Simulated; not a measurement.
Entries from a set of simulations; values are calculated unless marked as measured.

```
Au-Re-Re-Au stack of (111) layers: electron–phonon coupling and resistivity
1.0
     2.78749    0.00000    0.00000
    -1.39374    2.41404    0.00000
     0.00000    0.00000   37.27134
Au Re
2 2
Direct
  0.00000 0.00000 0.14272
  0.00000 0.00000 0.33313
  0.33333 0.66667 0.21027
  0.66667 0.33333 0.26558
# method: DFT PBE, scalar-relativistic, plane waves, PAW; PAW set soft_1
# program: unnamed code
# settings of one run: cutoff 420 eV, 6×6×1 k-mesh, Methfessel-Paxton occupations, smearing width 0.2 eV, 12×12×1 scattering mesh, electron occupations off, 2×2×1 q-mesh, PAW set soft 1
# cost: 9 runs, 25 min in all on 4 threads of Arm Neoverse V2, shared host (the runs of this entry)
# notes: Values taken over the cell’s volume include its vacuum. The program’s warnings: eigensolver not converged and symmetry narrowed by fft grid. The resistivity is not converged: the component that moves most changes by 12 % between the two finest meshes at 300 K. No spin–orbit coupling, which matters for Au and Re. The structure is a hand-built model. A finer rung stopped at an imaginary mode of its scattering step, so the stability of the lattice, and with it these numbers, is not settled. In the run quoted no mode is imaginary at the wavevectors of the 2×2×1 mesh; another run of the session found or stopped at an imaginary mode. [rest of the remark cut]
# run: PBE, q 2×2×1, k 6×6×1, scattering 12×12×1
# coupling constant λ: 0.392
# log mean phonon energy ħω_log: 12.2 meV
# states at the Fermi level: 1.20 states/eV/spin/cell
# sheet resistance at 300 K: 110 Ω per square
# change between its two finest scattering meshes: λ 9 %, resistivity at 300 K 12 %
# time of that run: 2.3 min
```

[Logs are printed without paths, hosts, clocks, repeated set-up lines and the standing remarks that a program may print on its own settings, such as how far it seeks lower states.]

[Hosts, paths, dates, database ids (printed as entryN), source tags and the programs' standing remarks are cut or masked in the printed files.]
